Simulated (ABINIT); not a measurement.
## CsH: heat capacity C_V against temperature, fitted and tested on a withheld row

The structure was built from a prototype and need not be the compound's stable phase.

System: CsH, 1 Cs and 1 H in the cell, space group F-43m. Cell as run: a = 4.727, b = 4.727, c = 4.727 Å, angles 60.0, 60.0, 60.0°, 2 atoms. From the study “CsH (F-43m): phonons by linear response”.

Method: DFT LDA, scalar-relativistic, plane waves, PseudoDojo norm-conserving pseudopotentials (ABINIT 10.8.3). Settings shared by all rows: cutoff 31 Ha, 6×6×6 k-mesh, nonlocal form spherical harmonics, fixed occupations, 2×2×2 q-mesh, DOS mesh 12×12×12. These are harmonic frequencies at zero temperature: anharmonic shifts and linewidths and thermal expansion are left out. Spin-orbit coupling is left out, which can matter for the heavy elements here.

Harmonic thermodynamic functions per atom, summed over the density of states scaled to three modes an atom; melting is ignored.

The table, with one value held back:

```
temperature (K)  heat capacity C_V (J/mol-atom/K)
              0                              0.00
             50                             11.24
            100                             12.40
            200                             15.92
            300                             19.25
            400                             21.23
            500                             22.39
            600                                 ?
            700                             23.55
            800                             23.86
            900                             24.08
           1000                             24.23
```

**Question.** Fit the rows given and predict the heat capacity C_V at temperature = 600 K.

**Law.** At high temperature the harmonic heat capacity approaches 3R as C_V = 3R (1 − Θ²/20T² + b/T⁴), a parabola in 1/T², with Θ the second-moment Debye temperature. Only rows above 0.85 × 3R are used. In symbols, C_V = c0 + c1 w + c2 w², w = 10⁴/T², with heat capacity C_V in J/mol-atom/K.

**Fit.** Least squares on 6 rows gives c0 = 24.9226, c1 = -70.9628 and c2 = 190.207.

```
temperature (K)         w  computed     fit  computed − fit
            400    0.0625     21.23  21.230           0.000
            500      0.04     22.39  22.388           0.002
            700  0.020408     23.55  23.554          -0.004
            800  0.015625     23.86  23.860           0.000
            900  0.012346     24.08  24.076           0.004
           1000      0.01     24.23  24.232          -0.002
```

The intercept, 24.92, stands against 3R = 24.94 J/(mol K). From the linear term, Θ = √(−20 × 10⁴ c1 / c0) = 755 K.

**Prediction.** At temperature = 600 K, w = 0.027778, so the law predicts 23.098 J/mol-atom/K. The computed value is 23.09 J/mol-atom/K, 0.008 below the prediction (under 0.1 % of it). The row lies between fitted rows, so this is an interpolation. The miss is 3.2 times the rms residual of the fit, 0.003.

Measured cost of this study's runs, whether or not they are used above (ABINIT, LDA, CsH, 2 atoms, k-mesh 6×6×6, cutoff 31 Ha), on shared hosts:

| run | q-mesh | hardware | wall time |
| --- | --- | --- | --- |
| single point | – | 4 MPI ranks of Arm Neoverse V2 | 5.4 s |
| phonons by linear response | 2×2×2 | 4 MPI ranks of Arm Neoverse V2 | 3.6 min |
| phonon density of states | 2×2×2 | 1 thread of Arm Neoverse V2 | 1.1 s |

Each time is that of one step. Some steps read the files of earlier runs, which need not all be listed here.

[Host names and launcher messages were left out of these logs when they were recorded.]

[Logs are printed without paths, hosts, clocks, repeated set-up lines and the standing remarks that a program may print on its own settings, such as how far it seeks lower states.]

[Hosts, paths, dates, database ids (printed as entryN), source tags and the programs' standing remarks are cut or masked in the printed files.]
